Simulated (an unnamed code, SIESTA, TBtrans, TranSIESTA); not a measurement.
# Green-function transport: Cu(111) with the stacking steps - + -

Which level of theory is enough for the transmission of Cu(111) with the stacking steps - + -? The current runs along the third cell vector; the first and last atoms are layers of the leads.

Main program and level: SIESTA 5.4.2, TranSIESTA 5.4.2, TBtrans 5.4.2 and the unnamed code; PBE, numerical atomic orbitals (DZP), PseudoDojo norm-conserving files converted to PSML; other levels are named step by step, in the first sound run; inputs show where later runs differ.

In doubt: a PseudoDojo file used here is known to give poor structures and forces, which bears on pressures, cells, forces and phonons.

## Step 1: The starting structure

The cell holds 16 atoms: 16 Cu. Cell: a = 2.574 Å, b = 2.574 Å, c = 33.625 Å, α = 90.0°, β = 90.0°, γ = 60.0°. Regions: left electrode layer, 3 atoms (3 Cu); scattering region, 10 atoms (10 Cu); right electrode layer, 3 atoms (3 Cu). The structure's axis is c.

Coordinates:

```xyz
16
Lattice="2.5739 0.0000 0.0000 1.2869 2.2290 0.0000 0.0000 0.0000 33.6249" Properties=species:S:1:pos:R:3 pbc="T T T"
Cu    0.0000    0.0000    1.0508
Cu    1.2869    0.7430    3.1523
Cu    2.5739    1.4860    5.2539
Cu    0.0000    0.0000    7.3554
Cu    1.2869    0.7430    9.4570
Cu    2.5739    1.4860   11.5586
Cu    1.2869    0.7430   13.6601
Cu    2.5739    1.4860   15.7617
Cu    1.2869    0.7430   17.8632
Cu    2.5739    1.4860   19.9648
Cu    0.0000    0.0000   22.0663
Cu    1.2869    0.7430   24.1679
Cu    2.5739    1.4860   26.2694
Cu    0.0000    0.0000   28.3710
Cu    1.2869    0.7430   30.4725
Cu    2.5739    1.4860   32.5741
```

## Step 2: One principal layer of the lead

First the electrode alone: a periodic run of one principal layer, saved for the self-energies. Its Fermi level is the reference for all that follows.

The input, ELEC.fdf:

```
SystemLabel ELEC
NumberOfAtoms 3
NumberOfSpecies 1
%block ChemicalSpeciesLabel
  1 29 Cu
%endblock ChemicalSpeciesLabel
LatticeConstant 1.0 Ang
%block LatticeVectors
  2.573869 0.000000 0.000000
  1.286934 2.229036 0.000000
  0.000000 0.000000 6.304665
%endblock LatticeVectors
AtomicCoordinatesFormat Ang
%block AtomicCoordinatesAndAtomicSpecies
  0.000000 0.000000 1.050777 1
  1.286934 0.743012 3.152332 1
  2.573869 1.486024 5.253887 1
%endblock AtomicCoordinatesAndAtomicSpecies
XC.Functional GGA
XC.Authors PBE
PAO.BasisSize DZP
PAO.EnergyShift 0.01 Ry
PAO.SplitNorm 0.15
Mesh.Cutoff 300 Ry
ElectronicTemperature 300 K
Spin non-polarized
MaxSCFIterations 200
SCF.MustConverge true
SCF.DM.Tolerance 0.0001
SCF.H.Tolerance 0.001 eV
SCF.Mixer.Method Pulay
SCF.Mixer.Weight 0.05
SCF.Mixer.History 10
WriteMullikenPop 1
%block kgrid.MonkhorstPack
  10 0 0 0.0
  0 10 0 0.0
  0 0 16 0.0
%endblock kgrid.MonkhorstPack
Diag.ParallelOverK true
TS.HS.Save true
TS.DE.Save true
```

Started as:

```bash
> OMP_NUM_THREADS=1 mpirun -n 4 siesta ELEC.fdf > dzp.lead.out
```

What it wrote:

```text
[set-up: chosen lines alone; mixer, timer, moment and ruler lines and repeats of a warning are left out throughout]
                           *  WELCOME TO SIESTA  *
reinit: Reading from file ELEC.fdf
reinit: System Label: ELEC
Semicore shell(s) with  8 electrons included in the valence for Cu
%block PAO.Basis                 # Define Basis set
# WARNING: This information might be incomplete!
Cu                    5                    # Species label, number of l-shells
 n=3   0   1                         # n, l, Nzeta
   2.152
   1.000
 n=4   0   2                         # n, l, Nzeta
   6.292      4.520
   1.000      1.000
 n=3   1   1                         # n, l, Nzeta
   2.384
   1.000
 n=4   1   1                         # n, l, Nzeta
   6.292
   1.000
 n=3   2   2                         # n, l, Nzeta
   4.057      2.474
   1.000      1.000
%endblock PAO.Basis
siesta: System type = bulk
initatomlists: Number of atoms, orbitals, and projectors:      3    57    54
redata: Spin configuration                          = none
redata: Mesh Cutoff                                 =   300.0000 Ry
redata: Max. number of SCF Iter                     =      200
Total number of electrons:    57.000000
siesta: k-grid: Number of k-points = 860
Attempting to read DM from file... Failed...
InitMesh: MESH = 24 x 24 x 72 = 41472
InitMesh: Mesh cutoff (required, used) =   300.000   320.398 Ry
[...]
iscf     Eharris(eV)        E_KS(eV)     FreeEng(eV)     dDmax    Ef(eV) dHmax(eV)
   scf:    1   -15344.131937   -15433.377579   -15433.385290  1.852031  3.752233 26.736284
   scf:    2   -15457.492676   -15445.823510   -15445.830769  0.358534  2.918923 22.424273
   scf:    3   -15483.107431   -15474.978180   -15474.980257  1.241837 -0.849146  0.224823
   scf:    4   -15474.995008   -15474.990156   -15474.992374  0.023111 -0.817094  0.262112
   scf:    5   -15474.980132   -15474.987189   -15474.989606  0.070566 -0.986134  0.273293
   scf:    6   -15474.995264   -15474.992288   -15474.994626  0.016340 -0.992355  0.074581
   scf:    7   -15474.987157   -15474.990872   -15474.993134  0.008142 -1.040005  0.177979
   scf:    8   -15474.993247   -15474.992580   -15474.994893  0.005737 -1.014231  0.011071
mix: Pulay -- inversion failed, > SVD [rank/size] 4 / 7
   scf:    9   -15474.992582   -15474.992583   -15474.994900  0.000868 -1.014512  0.002954
   scf:   10   -15474.992583   -15474.992583   -15474.994900  0.000024 -1.014362  0.002208
   scf:   11   -15474.992583   -15474.992583   -15474.994900  0.000024 -1.014256  0.002043
   scf:   12   -15474.992583   -15474.992583   -15474.994900  0.000310 -1.012719  0.000623
   scf:   13   -15474.992583   -15474.992584   -15474.994899  0.000277 -1.013174  0.003967
   scf:   14   -15474.992583   -15474.992583   -15474.994900  0.000167 -1.012782  0.000613
   scf:   15   -15474.992583   -15474.992583   -15474.994900  0.000033 -1.012716  0.000002
SCF Convergence by DM+H criterion
max |DM_out - DM_in|         :     0.0000325302
max |H_out - H_in|      (eV) :     0.0000022301
SCF cycle converged after 15 iterations
[...]
siesta: E_KS(eV) =           -15474.9926
[...]
Max    0.000018    constrained
[...]
siesta: Final energy (eV):
siesta:  Band Struct. =   -2094.296910
siesta:       Kinetic =    7095.382599
siesta:       Hartree =    4651.602925
siesta:         Edftu =       0.000000
siesta:       Eso     =       0.000000
siesta:    Ext. field =       0.000000
siesta:         Exch. =   -1806.920002
siesta:         Corr. =     -95.827488
siesta:     Bulk bias =       0.000000
siesta:   Exch.-corr. =   -1902.747491
siesta:  Ion-electron =  -16525.326271
siesta:       Ion-ion =   -8793.904346
siesta:       Ekinion =       0.000000
siesta: D3 dispersion =       0.000000
siesta:         Total =  -15474.992583
siesta:         Fermi =      -1.012716
[...]
WARNING: BASIS_ENTHALPY and BASIS_HARRIS_ENTHALPY files are deprecated. They will be removed in future releases.
[...]
Mulliken Atomic Populations:
Atom #   charge [q] valence [e]  Species
     1    -0.000000   19.000000  Cu
     2     0.000000   19.000000  Cu
     3    -0.000000   19.000000  Cu
--------------------
 Total     0.000000
[...]
Job completed
Job completed
```

Run time: 12 s. Hardware: 4 MPI ranks of Arm Neoverse V2, shared host; peak memory 0.64 GiB.

Numbers from this step:

```yaml
free_energy: -15474.9949 eV
fermi_energy: -1.013 eV
orbitals: 57
largest_coupling_past_the_next_principal_layer: 0 eV
```

SIESTA lists orbital radii in bohr. The longest on the lead's atoms, 6.29 bohr, is 3.33 Å, so two such orbitals overlap up to 6.66 Å; the nearest atoms of layers two apart are 8.54 Å apart. The projectors of the pseudopotentials let the Hamiltonian reach a little farther than the overlap.

A principal layer may touch only the next one. The stored Hamiltonian has no element past the next layer.

## Step 3: Self-consistent junction, 0 V, case PBE, DZP

This step: PBE, numerical atomic orbitals (DZP), PseudoDojo norm-conserving files converted to PSML; open system by non-equilibrium Green functions (TranSIESTA 5.4.2).

The scattering region is made self-consistent with the leads attached; the density comes from a contour in the complex plane, and the charge is free to flow in or out.

The input, DEV.fdf:

```
SystemLabel DEV
NumberOfAtoms 16
NumberOfSpecies 1
%block ChemicalSpeciesLabel
  1 29 Cu
%endblock ChemicalSpeciesLabel
LatticeConstant 1.0 Ang
%block LatticeVectors
  2.573869 0.000000 0.000000
  1.286934 2.229036 0.000000
  0.000000 0.000000 33.624880
%endblock LatticeVectors
AtomicCoordinatesFormat Ang
%block AtomicCoordinatesAndAtomicSpecies
  0.000000 0.000000 1.050777 1
  1.286934 0.743012 3.152332 1
  2.573869 1.486024 5.253887 1
  0.000000 0.000000 7.355442 1
  1.286934 0.743012 9.456997 1
  2.573869 1.486024 11.558552 1
  1.286934 0.743012 13.660107 1
  2.573869 1.486024 15.761662 1
  1.286934 0.743012 17.863217 1
  2.573869 1.486024 19.964772 1
  0.000000 0.000000 22.066327 1
  1.286934 0.743012 24.167882 1
  2.573869 1.486024 26.269437 1
  0.000000 0.000000 28.370992 1
  1.286934 0.743012 30.472547 1
  2.573869 1.486024 32.574102 1
%endblock AtomicCoordinatesAndAtomicSpecies
XC.Functional GGA
XC.Authors PBE
PAO.BasisSize DZP
PAO.EnergyShift 0.01 Ry
PAO.SplitNorm 0.15
Mesh.Cutoff 300 Ry
ElectronicTemperature 300 K
Spin non-polarized
MaxSCFIterations 200
SCF.MustConverge true
SCF.DM.Tolerance 0.002
SCF.H.Tolerance 0.03 eV
TS.SCF.DM.Tolerance 0.0001
TS.SCF.H.Tolerance 2.205e-04 Ry
SCF.Mixer.Method Pulay
SCF.Mixer.Weight 0.05
SCF.Mixer.History 10
WriteMullikenPop 1
%block kgrid.MonkhorstPack
  10 0 0 0.0
  0 10 0 0.0
  0 0 2 0.0
%endblock kgrid.MonkhorstPack
%block TS.Elecs
  Left
  Right
%endblock TS.Elecs
%block TS.Elec.Left
  HS ELEC.TSHS
  DM-init bulk
  chemical-potential Left
  semi-inf-direction -A3
  electrode-position 1
  bulk true
  Eta 0.0001 eV
  Out-of-core true
  tbt.Out-of-core false
%endblock TS.Elec.Left
%block TS.Elec.Right
  HS ELEC.TSHS
  DM-init bulk
  chemical-potential Right
  semi-inf-direction +A3
  electrode-position end -1
  bulk true
  Eta 0.0001 eV
  Out-of-core true
  tbt.Out-of-core false
%endblock TS.Elec.Right
%block TS.ChemPots
  Left
  Right
%endblock TS.ChemPots
%block TS.ChemPot.Left
  mu V/2
  contour.eq
    begin
      C-Left
      T-Left
    end
%endblock TS.ChemPot.Left
%block TS.Contour.C-Left
  part circle
  from -130.0 eV + V/2 to -10 kT + V/2
  points 40
  method g-legendre
%endblock TS.Contour.C-Left
%block TS.Contour.T-Left
  part tail
  from prev to inf
  points 10
  method g-fermi
%endblock TS.Contour.T-Left
%block TS.ChemPot.Right
  mu -V/2
  contour.eq
    begin
      C-Right
      T-Right
    end
%endblock TS.ChemPot.Right
%block TS.Contour.C-Right
  part circle
  from -130.0 eV - V/2 to -10 kT - V/2
  points 40
  method g-legendre
%endblock TS.Contour.C-Right
%block TS.Contour.T-Right
  part tail
  from prev to inf
  points 10
  method g-fermi
%endblock TS.Contour.T-Right
TS.Elecs.Neglect.Principal true
TS.Contours.Eq.Pole 2.5 eV
%block TS.Contours.nEq
  neq
%endblock TS.Contours.nEq
%block TS.Contour.nEq.neq
  part line
  from -|V|/2 - 5 kT to |V|/2 + 5 kT
  delta 0.02 eV
  method mid-rule
%endblock TS.Contour.nEq.neq
Diag.ParallelOverK true
SaveElectrostaticPotential true
DM.UseSaveDM true
SolutionMethod transiesta
TS.Voltage 0 eV
TS.SCF.dQ.Converge false
TS.Contours.nEq.Eta 0.005 eV
```

Started as:

```bash
> OMP_NUM_THREADS=1 mpirun -n 4 siesta DEV.fdf > dzp.scf0.out
```

What it wrote:

```text
[set-up: chosen lines alone; mixer, timer, moment and ruler lines and repeats of a warning are left out throughout]
                           *  WELCOME TO SIESTA  *
reinit: Reading from file DEV.fdf
reinit: System Label: DEV
Semicore shell(s) with  8 electrons included in the valence for Cu
# WARNING: This information might be incomplete!
siesta: System type = bulk
initatomlists: Number of atoms, orbitals, and projectors:     16   304   288
redata: Spin configuration                          = none
redata: Mesh Cutoff                                 =   300.0000 Ry
redata: Max. number of SCF Iter                     =      200
Total number of electrons:   304.000000
siesta: k-grid: Number of k-points = 116
Electrode: Left has very few k-points in the semi-infinite direction, at least 20 is recommended.
ts: Voltage                                         =    0.0000 Volts
ts: Electronic temperature                          =  300.000000 K
ts: Solution method                                 =    BTD
ts:           >> Electrodes <<
ts: >> Left
ts:   Semi-infinite direction for electrode         = negative wrt. E3
ts:   Chemical shift                                =    0.000000 eV
ts:   Electronic temperature                        =  300.000000 K
ts:   Bulk H, S in electrode region                 =    T
ts: >> Right
ts:   Semi-infinite direction for electrode         = positive wrt. E3
ts:   Chemical shift                                =    0.000000 eV
ts:   Electronic temperature                        =  300.000000 K
ts:   Bulk H, S in electrode region                 =    T
ts:            >> Residual contour <<
ts:    Number of poles                              =   16
ts:          >> Equilibrium contour <<
 Left principal cell is perfect!
 Right principal cell is perfect!
Attempting to read DM, EDM from TSDE file... Failed...
Attempting to read DM from file... Failed...
transiesta: Initialization run using siesta
InitMesh: MESH = 24 x 24 x 360 = 207360
InitMesh: Mesh cutoff (required, used) =   300.000   316.800 Ry
[...]
iscf     Eharris(eV)        E_KS(eV)     FreeEng(eV)     dDmax    Ef(eV) dHmax(eV)
   scf:    1   -81833.210555   -82310.626825   -82310.661125  1.973601  3.738132 31.854029
   scf:    2   -81611.186763   -82111.402698   -82111.437024  0.386893  3.066838352.383480
   scf:    3   -81847.943586   -81985.785780   -81985.827328  0.057153  3.201634421.993914
   scf:    4   -82236.941214   -82134.575291   -82134.602405  0.194653  3.426175318.153213
   scf:    5   -82451.288541   -82477.756673   -82477.771456  1.186115 -1.677179 47.154298
   scf:    6   -82529.191346   -82508.547522   -82508.560484  0.172760 -2.301935 47.492795
   scf:    7   -82514.509856   -82511.598208   -82511.610861  0.011525 -2.348569 46.059159
   scf:    8   -82518.507356   -82515.187521   -82515.200061  0.005288 -2.341431 47.745697
   scf:    9   -82521.588038   -82518.472790   -82518.485446  0.003600 -2.351371 44.147820
   scf:   10   -82528.639734   -82523.861250   -82523.874596  0.008588 -2.361660 34.235306
   scf:   11   -82535.521128   -82532.966119   -82532.982968  0.021791 -2.390340  5.313234
   scf:   12   -82521.386323   -82528.616592   -82528.630881  0.023917 -2.365000 33.088660
   scf:   13   -82531.587752   -82533.076518   -82533.093630  0.036222 -2.439833  8.134430
   scf:   14   -82533.246802   -82533.229821   -82533.246755  0.006431 -2.436354  1.717700
   scf:   15   -82533.135448   -82533.209329   -82533.226192  0.015756 -2.493243  2.585546
   scf:   16   -82532.454081   -82532.930340   -82532.947004  0.007314 -2.506525  7.984073
   scf:   17   -82532.689869   -82532.824880   -82532.841473  0.003133 -2.509994 11.216824
   scf:   18   -82533.370176   -82533.147030   -82533.163784  0.007916 -2.525095  6.462621
   scf:   19   -82533.320062   -82533.263590   -82533.280459  0.006008 -2.534354  2.549707
   scf:   20   -82533.271879   -82533.269527   -82533.286414  0.001121 -2.530147  1.927500
   scf:   21   -82533.207955   -82533.263530   -82533.280531  0.003322 -2.544412  2.304862
   scf:   22   -82533.145032   -82533.212941   -82533.229981  0.001389 -2.551080  4.783088
   scf:   23   -82533.273641   -82533.279107   -82533.296028  0.003941 -2.565340  0.272141
   scf:   24   -82533.279206   -82533.279486   -82533.296450  0.003010 -2.582160  0.278158
[... further lines left out ...]
ts-q:   189.768    56.763     0.265    56.763     0.257  0.525E-01
ts-scf:    5   -91274.388505   -91273.510114   -91273.510114  0.064541 -2.618939  1.816443
ts-q:   189.767    56.763     0.254    56.763     0.254  0.379E-01
ts-scf:    6   -91273.061475   -91273.301829   -91273.301829  0.004236 -2.618939  1.236531
ts-q:   189.765    56.763     0.249    56.763     0.248  0.257E-01
ts-scf:    7   -91272.940838   -91273.132965   -91273.132965  0.002116 -2.618939  0.846736
ts-q:   189.761    56.763     0.232    56.763     0.231 -0.129E-01
ts-scf:    8   -91271.995274   -91272.599746   -91272.599746  0.006708 -2.618939  0.338188
ts-q:   189.762    56.763     0.237    56.763     0.236 -0.196E-02
ts-scf:    9   -91272.961520   -91272.772415   -91272.772415  0.002082 -2.618939  0.069748
ts-q:   189.763    56.763     0.236    56.763     0.238  0.919E-05
ts-scf:   10   -91272.839770   -91272.804655   -91272.804655  0.000899 -2.618939  0.126649
ts-q:   189.761    56.763     0.241    56.763     0.233 -0.167E-02
ts-scf:   11   -91272.795001   -91272.802582   -91272.802582  0.001927 -2.618939  0.454944
ts-q:   189.762    56.763     0.234    56.763     0.236 -0.520E-02
ts-scf:   12   -91272.674315   -91272.742680   -91272.742680  0.002619 -2.618939  0.128602
ts-q:   189.762    56.763     0.236    56.763     0.236 -0.216E-02
ts-scf:   13   -91272.833931   -91272.785965   -91272.785965  0.000874 -2.618939  0.007341
ts-q:   189.762    56.763     0.236    56.763     0.236 -0.245E-02
ts-scf:   14   -91272.764251   -91272.775338   -91272.775338  0.000209 -2.618939  0.005789
ts-q:   189.762    56.763     0.236    56.763     0.236 -0.194E-02
ts-scf:   15   -91272.785525   -91272.780028   -91272.780028  0.000071 -2.618939  0.004725
ts-q:   189.762    56.763     0.236    56.763     0.236 -0.201E-02
ts-scf:   16   -91272.774866   -91272.777503   -91272.777503  0.000023 -2.618939  0.002462
SCF Convergence by DM+H criterion
max |DM_out - DM_in|         :     0.0000225371
max |H_out - H_in|      (eV) :     0.0024618047
     Q(TS) - Q(dev)          :    -0.0020122211
SCF cycle converged after 16 iterations
[...]
siesta: E_KS(eV) =           -82533.2409
[...]
Max    0.237995    constrained
[...]
Max    0.030899    constrained
[...]
transiesta: Charge distribution, target =    304.00000
Total charge                  [Q]  :    303.99799
Device                        [D]  :    189.76226
Left                          [E1] :    56.76342
Left                 / device [C1] :     0.23615
Right                         [E2] :    56.76342
Right                / device [C2] :     0.23616
Other                         [O]  :      0.23658
Excess charge                [dQ]  : -2.01222E-03
[...]
siesta: Final energy (eV):
siesta:  Band Struct. =  -11653.268349
siesta:       Kinetic =   37842.254586
siesta:       Hartree =   24325.319071
siesta:         Edftu =       0.000000
siesta:       Eso     =       0.000000
siesta:    Ext. field =       0.000000
siesta:         Exch. =   -9636.939720
siesta:         Corr. =    -511.086386
siesta:     Bulk bias =       0.000000
siesta:   Exch.-corr. =  -10148.026106
siesta:  Ion-electron =  -87652.479906
siesta:       Ion-ion =  -46900.308510
siesta:       Ekinion =       0.000000
siesta: D3 dispersion =       0.000000
siesta:         Total =  -82533.240864
ts:         E-dN  =       0.000000
ts:     Band Stru =   -7277.288620
ts:       Kinetic =   23654.714774
ts:      Ion-elec =  -82204.476733
ts:         Total =  -91272.777503
siesta:         Fermi =      -2.618939
siesta: Atomic forces (eV/Ang):
siesta:      1    0.000000   -0.000000   -0.002363
siesta:      2   -0.000004   -0.000001    0.000943
siesta:      3   -0.000033   -0.000020    0.215135
siesta:      4    0.000008    0.000005    0.030790
siesta:      5   -0.000003   -0.000001    0.029164
siesta:      6   -0.000097   -0.000057    0.030851
siesta:      7    0.000084    0.000050    0.006922
siesta:      8   -0.000084   -0.000049   -0.007018
siesta:      9    0.000098    0.000058   -0.030899
siesta:     10    0.000003    0.000001   -0.029201
siesta:     11   -0.000001   -0.000001   -0.008248
siesta:     12   -0.000003   -0.000001   -0.002880
siesta:     13   -0.000003   -0.000003    0.003536
siesta:     14    0.000032    0.000018   -0.237995
siesta:     15    0.000003    0.000003   -0.001047
siesta:     16    0.000000   -0.000001    0.002342
siesta: ----------------------------------------
siesta:    Tot    0.000001    0.000001    0.000031
[...]
WARNING: BASIS_ENTHALPY and BASIS_HARRIS_ENTHALPY files are deprecated. They will be removed in future releases.
[...]
Mulliken Atomic Populations:
Atom #   charge [q] valence [e]  Species
     1    -0.000000   19.000000  Cu
     2     0.000064   18.999936  Cu
     3     0.000152   18.999848  Cu
     4    -0.001173   19.001173  Cu
     5     0.004145   18.995855  Cu
     6     0.000430   18.999570  Cu
     7    -0.002742   19.002742  Cu
     8    -0.002743   19.002743  Cu
     9     0.000426   18.999574  Cu
    10     0.004122   18.995878  Cu
    11    -0.001419   19.001419  Cu
    12     0.000288   18.999712  Cu
    13     0.000252   18.999748  Cu
    14     0.000157   18.999843  Cu
    15     0.000052   18.999948  Cu
    16    -0.000000   19.000000  Cu
--------------------
 Total     0.002012
[...]
Job completed
Job completed
```

Run time: 3.1 min. Hardware: 4 MPI ranks; peak memory 0.84 GiB.

This step gave:

- orbitals: 304
- excess charge of the open region: -0.00201 e

The open region is not held to a fixed charge; it ends 0.0020 electron under neutrality, which is small.

(Part 1 of 4 ends here.)

[Logs are printed without paths, hosts, clocks, repeated set-up lines and the standing remarks that a program may print on its own settings, such as how far it seeks lower states.]

[Hosts, paths, dates, database ids (printed as entryN), source tags and the programs' standing remarks are cut or masked in the printed files.]

[The hand estimate by Mott's formula is printed only where it lies within 25 % of the full integral.]
